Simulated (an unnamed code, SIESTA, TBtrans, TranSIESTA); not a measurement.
## 2 layers of NaCl(001) between Na(100) leads (relaxed at zero bias, lead layers held): electron transport

Aim: how much does the transmission of 2 layers of NaCl(001) between Na(100) leads (relaxed at zero bias, lead layers held) hang on the level of theory? The current runs along the third cell vector; the first and last atoms are layers of the leads.

Main program and level: SIESTA 5.4.2, the unnamed code, TranSIESTA 5.4.2 and TBtrans 5.4.2; PBE, numerical atomic orbitals (DZP), PseudoDojo norm-conserving files converted to PSML; other levels are named step by step, in the first sound run; inputs show where later runs differ.

Report form: the programs' logs are mostly left out.

## Step 1: The starting structure

The cell holds 16 atoms: 14 Na and 2 Cl. Its edges and angles: a = 4.200 Å, b = 4.200 Å, c = 31.450 Å, α = 90.0°, β = 90.0°, γ = 90.0°. Regions: left electrode layer, 4 atoms (4 Na); scattering region, 8 atoms (6 Na and 2 Cl); right electrode layer, 4 atoms (4 Na). The structure's axis is c.

## Step 2: Relaxing the channel

The cell was put together by a script, and a conductance hangs on how the channel binds, so the channel relaxes first, in a cell of fixed length. The input lists the atoms that are held; the electrode layers are among them, since they must match the electrode run.

Contents of RELAX.fdf:

```
SystemLabel RELAX
NumberOfAtoms 16
NumberOfSpecies 2
%block ChemicalSpeciesLabel
  1 11 Na
  2 17 Cl
%endblock ChemicalSpeciesLabel
LatticeConstant 1.0 Ang
%block LatticeVectors
  4.200000 0.000000 0.000000
  0.000000 4.200000 0.000000
  0.000000 0.000000 31.450000
%endblock LatticeVectors
AtomicCoordinatesFormat Ang
%block AtomicCoordinatesAndAtomicSpecies
  0.000000 0.000000 1.050000 1
  2.100000 2.100000 3.150000 1
  0.000000 0.000000 5.250000 1
  2.100000 2.100000 7.350000 1
  0.000000 0.000000 9.450000 1
  2.100000 2.100000 11.550000 1
  2.100000 2.100000 14.350000 2
  0.000000 0.000000 14.350000 1
  0.000000 0.000000 17.100000 2
  2.100000 2.100000 17.100000 1
  0.000000 0.000000 19.900000 1
  2.100000 2.100000 22.000000 1
  0.000000 0.000000 24.100000 1
  2.100000 2.100000 26.200000 1
  0.000000 0.000000 28.300000 1
  2.100000 2.100000 30.400000 1
%endblock AtomicCoordinatesAndAtomicSpecies
XC.Functional GGA
XC.Authors PBE
PAO.BasisSize DZP
PAO.EnergyShift 0.01 Ry
PAO.SplitNorm 0.15
Mesh.Cutoff 300 Ry
ElectronicTemperature 800 K
Spin non-polarized
MaxSCFIterations 100
SCF.MustConverge false
SCF.DM.Tolerance 0.0002
SCF.H.Tolerance 0.002 eV
SCF.Mixer.Method Pulay
SCF.Mixer.Weight 0.05
SCF.Mixer.History 10
WriteMullikenPop 1
%block kgrid.MonkhorstPack
  6 0 0 0.0
  0 6 0 0.0
  0 0 2 0.0
%endblock kgrid.MonkhorstPack
Diag.ParallelOverK true
MD.TypeOfRun Broyden
MD.Steps 40
MD.MaxForceTol 0.05 eV/Ang
MD.MaxDispl 0.15 Ang
Geometry.Must.Converge false
WriteForces true
WriteMDXmol true
%block Geometry.Constraints
  atom [1 -- 4]
  atom [13 -- 16]
%endblock Geometry.Constraints
```

On the command line:

```sh
OMP_NUM_THREADS=1 mpirun -n 4 siesta RELAX.fdf > relax.out
```

The job ended (4 MPI ranks of Arm Neoverse V1, shared host).

Relaxation path (22 of 26):

```
step  energy less that of the first step (eV)
   1                                   0.0000
   2                                  -0.0011
   3                                   0.0268
   5                                   0.1404
   6                                   0.0074
   7                                   0.0325
   8                                   0.0333
   9                                   0.0005
  11                                  -0.0056
  12                                   0.0061
  13                                   0.0016
  14                                   0.0081
  15                                   0.0148
  16                                   0.0147
  18                                   0.0140
  19                                   0.0799
  20                                   0.0424
  21                                   0.0062
  22                                   0.0021
  24                                   0.0028
  25                                   0.0022
  26                                   0.0027
```

The atoms that moved most (Å):

```
atom     dx     dy      dz  length
 Na6  0.000  0.000   0.038   0.038
Na11  0.000  0.000  -0.038   0.038
 Na8  0.000  0.000  -0.029   0.029
Na10  0.000  0.000   0.029   0.029
 Na5  0.000  0.000   0.023   0.023
Na12  0.000  0.000  -0.023   0.023
 Cl7  0.000  0.000   0.010   0.010
 Cl9  0.000  0.000  -0.010   0.010
```

This step gave:

- free energy: -18304.1846 eV
- Fermi energy: -3.111 eV
- orbitals: 152
- largest force component on a free atom: 0.03145 eV/Å
- geometry steps: 27

The path lists 26 of the run's 27 geometries; the energy of the last one is missing from the table. From the first geometry to the last the energy changes by 0.00129 eV.

## Step 3: The same cell by plane waves

This step: PBE, plane waves with PAW; transmission by layers (unnamed code).

Plane waves have no basis tied to the atoms, so this run checks the orbital bases from outside. It uses PAW potentials and a periodic cell whose end atoms stand for the leads. Level: PBE, plane waves with PAW; transmission by layers.

Contents of input.yaml:

```yaml
crystal:
  lattice:
    - [4.2, 0.0, 0.0]
    - [0.0, 4.2, 0.0]
    - [0.0, 0.0, 31.45]
  atoms:
    - { symbol: Na, position: [0.0, 0.0, 0.0333863275] }
    - { symbol: Na, position: [0.5000000001, 0.5000000001, 0.1001589825] }
    - { symbol: Na, position: [0.0, 0.0, 0.1669316375] }
    - { symbol: Na, position: [0.5000000001, 0.5000000001, 0.2337042926] }
    - { symbol: Na, position: [-2.461e-07, -1.885e-07, 0.3011985378] }
    - { symbol: Na, position: [0.4999997655, 0.4999996773, 0.3684545809] }
    - { symbol: Cl, position: [0.500000013, 0.5000000334, 0.4565988527] }
    - { symbol: Na, position: [5.48e-08, 3.296e-07, 0.4553704716] }
    - { symbol: Cl, position: [-6.02e-08, -3.11e-08, 0.5434098291] }
    - { symbol: Na, position: [0.4999996243, 0.4999997397, 0.544629027] }
    - { symbol: Na, position: [1.39e-08, -4.973e-07, 0.6315497054] }
    - { symbol: Na, position: [0.4999990606, 0.4999992372, 0.698802394] }
    - { symbol: Na, position: [0.0, 0.0, 0.7662957076] }
    - { symbol: Na, position: [0.5000000001, 0.5000000001, 0.8330683626] }
    - { symbol: Na, position: [0.0, 0.0, 0.8998410177] }
    - { symbol: Na, position: [0.5000000001, 0.5000000001, 0.9666136727] }
kpoints:
  mp_grid: { grid: [6, 6, 1] }
hamiltonian:
  xc: pbe
scf:
  occupations: { method: fermi_dirac, width: 0.05 }
output:
  transmission: { leads: [[0, 2]], e_range: [-1.0, 1.0], de: 0.04, kmesh: [12, 12] }
  write_potential: true
  write_density: true
  volumetric_format: npy
```

On the command line:

```sh
dft run input.yaml --threads 4 --pin off --max-ram 7168MiB --backend cpu --events-out ev --progress --plain --runs-dir out
```

Run time: 3.2 min. Hardware: 4 threads; peak memory 1.3 GiB.

Numbers from this step:

* free energy: -22975.6429 eV
* transmission at the Fermi level: 0.02980

One spin. The transmission by energy, zero at the Fermi level:

```
energy (eV)  transmission
     -1.000       0.00551
     -0.960       0.00717
     -0.880       0.00764
     -0.840       0.00876
     -0.800       0.00835
     -0.720        0.0108
     -0.680        0.0115
     -0.640        0.0118
     -0.560        0.0137
     -0.520        0.0141
     -0.440        0.0164
     -0.400        0.0174
     -0.360        0.0180
     -0.280        0.0206
     -0.240        0.0217
     -0.200        0.0230
     -0.120        0.0255
     -0.080        0.0269
     -0.040        0.0283
      0.000        0.0298
      0.040        0.0313
      0.080        0.0329
      0.120        0.0345
      0.200        0.0380
      0.240        0.0399
      0.280        0.0418
      0.360        0.0456
      0.400        0.0477
      0.440        0.0499
      0.520        0.0546
      0.560        0.0569
      0.640        0.0621
      0.680        0.0648
      0.720        0.0671
      0.800        0.0726
      0.840        0.0750
      0.880        0.0777
      0.960        0.0830
      1.000        0.0858
```

One spin. The open channels of the lead by energy, zero at the Fermi level:

```
energy (eV)  open channels of the lead
     -1.000                      0.812
     -0.920                      0.840
     -0.880                      0.812
     -0.800                      0.951
     -0.720                      0.951
     -0.640                      0.924
     -0.600                      0.951
     -0.520                      0.951
     -0.440                       1.01
     -0.360                      0.951
     -0.320                       1.03
     -0.240                       1.12
     -0.160                       1.17
     -0.120                       1.12
     -0.040                       1.23
      0.000                       1.23
      0.040                       1.17
      0.120                       1.23
      0.160                       1.23
      0.240                       1.28
      0.320                       1.26
      0.360                       1.34
      0.440                       1.34
      0.520                       1.37
      0.600                       1.48
      0.640                       1.48
      0.720                       1.45
      0.800                       1.52
      0.880                       1.44
      0.920                       1.44
      1.000                       1.27
```

The transmission at the Fermi level is 0.0298.

## Step 4: The electrode

This step: PBE, numerical atomic orbitals (DZP), PseudoDojo norm-conserving files converted to PSML; periodic bulk run (SIESTA 5.4.2).

System of this step: principal layer of the lead. The cell holds 4 atoms: 4 Na. Cell: a = 4.200 Å, b = 4.200 Å, c = 8.400 Å, α = 90.0°, β = 90.0°, γ = 90.0°. The structure's axis is c.

First the electrode alone: a periodic run of one principal layer, saved for the self-energies. Its Fermi level is the reference for all that follows.

Contents of ELEC.fdf:

```
SystemLabel ELEC
NumberOfAtoms 4
NumberOfSpecies 2
%block ChemicalSpeciesLabel
  1 11 Na
  2 17 Cl
%endblock ChemicalSpeciesLabel
LatticeConstant 1.0 Ang
%block LatticeVectors
  4.200000 0.000000 0.000000
  0.000000 4.200000 0.000000
  0.000000 0.000000 8.400000
%endblock LatticeVectors
AtomicCoordinatesFormat Ang
%block AtomicCoordinatesAndAtomicSpecies
  0.000000 0.000000 1.050000 1
  2.100000 2.100000 3.150000 1
  0.000000 0.000000 5.250000 1
  2.100000 2.100000 7.350000 1
%endblock AtomicCoordinatesAndAtomicSpecies
XC.Functional GGA
XC.Authors PBE
PAO.BasisSize DZP
PAO.EnergyShift 0.01 Ry
PAO.SplitNorm 0.15
Mesh.Cutoff 300 Ry
ElectronicTemperature 300 K
Spin non-polarized
MaxSCFIterations 200
SCF.MustConverge true
SCF.DM.Tolerance 0.0001
SCF.H.Tolerance 0.001 eV
SCF.Mixer.Method Pulay
SCF.Mixer.Weight 0.05
SCF.Mixer.History 10
WriteMullikenPop 1
%block kgrid.MonkhorstPack
  6 0 0 0.0
  0 6 0 0.0
  0 0 12 0.0
%endblock kgrid.MonkhorstPack
Diag.ParallelOverK true
TS.HS.Save true
TS.DE.Save true
```

On the command line:

```sh
OMP_NUM_THREADS=1 mpirun -n 4 siesta ELEC.fdf > dzp.lead.out
```

This step gave:

- free energy: -4973.0202 eV
- Fermi energy: -3.231 eV
- orbitals: 36
- largest coupling past the next principal layer: 0 eV

SIESTA lists orbital radii in bohr. The longest on the lead's atoms, 8.81 bohr, is 4.66 Å, so two such orbitals overlap up to 9.32 Å; the nearest atoms of layers two apart are 10.91 Å apart. The projectors of the pseudopotentials let the Hamiltonian reach a little farther than the overlap.

A principal layer may touch only the next one. The stored Hamiltonian has no element past the next layer.

## Step 5: Self-consistent junction, 0 V, case PBE, DZP

This step: PBE, numerical atomic orbitals (DZP), PseudoDojo norm-conserving files converted to PSML; open system by non-equilibrium Green functions (TranSIESTA 5.4.2).

System of this step: 2 layers of NaCl(001) between Na(100) leads as built, then relaxed. The cell holds 16 atoms: 14 Na and 2 Cl. Cell: a = 4.200 Å, b = 4.200 Å, c = 31.450 Å, α = 90.0°, β = 90.0°, γ = 90.0°. Regions: left electrode layer, 4 atoms (4 Na); scattering region, 8 atoms (6 Na and 2 Cl); right electrode layer, 4 atoms (4 Na). The structure's axis is c.

The scattering region is made self-consistent with the leads attached; the density comes from a contour in the complex plane, and the charge is free to flow in or out.

Contents of DEV.fdf:

```
SystemLabel DEV
NumberOfAtoms 16
NumberOfSpecies 2
%block ChemicalSpeciesLabel
  1 11 Na
  2 17 Cl
%endblock ChemicalSpeciesLabel
LatticeConstant 1.0 Ang
%block LatticeVectors
  4.200000 0.000000 0.000000
  0.000000 4.200000 0.000000
  0.000000 0.000000 31.450000
%endblock LatticeVectors
AtomicCoordinatesFormat Ang
%block AtomicCoordinatesAndAtomicSpecies
  0.000000 0.000000 1.050000 1
  2.100000 2.100000 3.150000 1
  0.000000 0.000000 5.250000 1
  2.100000 2.100000 7.350000 1
  -0.000001 -0.000001 9.472694 1
  2.099999 2.099999 11.587897 1
  2.100000 2.100000 14.360034 2
  0.000000 0.000001 14.321401 1
  -0.000000 -0.000000 17.090239 2
  2.099998 2.099999 17.128583 1
  0.000000 -0.000002 19.862238 1
  2.099996 2.099997 21.977335 1
  0.000000 0.000000 24.100000 1
  2.100000 2.100000 26.200000 1
  0.000000 0.000000 28.300000 1
  2.100000 2.100000 30.400000 1
%endblock AtomicCoordinatesAndAtomicSpecies
XC.Functional GGA
XC.Authors PBE
PAO.BasisSize DZP
PAO.EnergyShift 0.01 Ry
PAO.SplitNorm 0.15
Mesh.Cutoff 300 Ry
ElectronicTemperature 300 K
Spin non-polarized
MaxSCFIterations 200
SCF.MustConverge true
SCF.DM.Tolerance 0.002
SCF.H.Tolerance 0.03 eV
TS.SCF.DM.Tolerance 0.0001
TS.SCF.H.Tolerance 2.205e-04 Ry
SCF.Mixer.Method Pulay
SCF.Mixer.Weight 0.05
SCF.Mixer.History 10
WriteMullikenPop 1
%block kgrid.MonkhorstPack
  6 0 0 0.0
  0 6 0 0.0
  0 0 2 0.0
%endblock kgrid.MonkhorstPack
%block TS.Elecs
  Left
  Right
%endblock TS.Elecs
%block TS.Elec.Left
  HS ELEC.TSHS
  DM-init bulk
  chemical-potential Left
  semi-inf-direction -A3
  electrode-position 1
  bulk true
  Eta 0.0001 eV
  Out-of-core true
  tbt.Out-of-core false
%endblock TS.Elec.Left
%block TS.Elec.Right
  HS ELEC.TSHS
  DM-init bulk
  chemical-potential Right
  semi-inf-direction +A3
  electrode-position end -1
  bulk true
  Eta 0.0001 eV
  Out-of-core true
  tbt.Out-of-core false
%endblock TS.Elec.Right
%block TS.ChemPots
  Left
  Right
%endblock TS.ChemPots
%block TS.ChemPot.Left
  mu V/2
  contour.eq
    begin
      C-Left
      T-Left
    end
%endblock TS.ChemPot.Left
%block TS.Contour.C-Left
  part circle
  from -80.0 eV + V/2 to -10 kT + V/2
  points 40
  method g-legendre
%endblock TS.Contour.C-Left
%block TS.Contour.T-Left
  part tail
  from prev to inf
  points 10
  method g-fermi
%endblock TS.Contour.T-Left
%block TS.ChemPot.Right
  mu -V/2
  contour.eq
    begin
      C-Right
      T-Right
    end
%endblock TS.ChemPot.Right
%block TS.Contour.C-Right
  part circle
  from -80.0 eV - V/2 to -10 kT - V/2
  points 40
  method g-legendre
%endblock TS.Contour.C-Right
%block TS.Contour.T-Right
  part tail
  from prev to inf
  points 10
  method g-fermi
%endblock TS.Contour.T-Right
TS.Elecs.Neglect.Principal true
TS.Contours.Eq.Pole 2.5 eV
%block TS.Contours.nEq
  neq
%endblock TS.Contours.nEq
%block TS.Contour.nEq.neq
  part line
  from -|V|/2 - 5 kT to |V|/2 + 5 kT
  delta 0.02 eV
  method mid-rule
%endblock TS.Contour.nEq.neq
Diag.ParallelOverK true
SaveElectrostaticPotential true
DM.UseSaveDM true
SolutionMethod transiesta
TS.Voltage 0 eV
TS.SCF.dQ.Converge false
TS.Contours.nEq.Eta 0.005 eV
```

On the command line:

```sh
OMP_NUM_THREADS=1 mpirun -n 4 siesta DEV.fdf > dzp.scf0.out
```

The run stopped without converging, so none of its numbers is a property of the system.

The cycle did not settle within its cap; gentler mixing or a higher electronic temperature are the usual first tries.

## Step 6: The junction at zero bias, case basis SZP

This step: PBE, numerical atomic orbitals (SZP), PseudoDojo norm-conserving files converted to PSML; open system by non-equilibrium Green functions (TranSIESTA 5.4.2).

Changed here: basis SZP. A smaller basis is cheaper as a rule and a larger one more complete; the conductance shows what that is worth. The electrode was run again at this level first.

Changes to DEV.fdf since step 5:

```diff
@@ -34,3 +34,3 @@
 XC.Authors PBE
-PAO.BasisSize DZP
+PAO.BasisSize SZP
 PAO.EnergyShift 0.01 Ry
```

On the command line:

```sh
OMP_NUM_THREADS=1 mpirun -n 4 siesta DEV.fdf > szp.scf0.out
```

Hardware: 4 MPI ranks.

The open region is not held to a fixed charge; it ends 0.0013 electron over neutrality, which is small.

(Part 1 of 3 ends here.)

[Logs are printed without paths, hosts, clocks, repeated set-up lines and the standing remarks that a program may print on its own settings, such as how far it seeks lower states.]

[Hosts, paths, dates, database ids (printed as entryN), source tags and the programs' standing remarks are cut or masked in the printed files.]
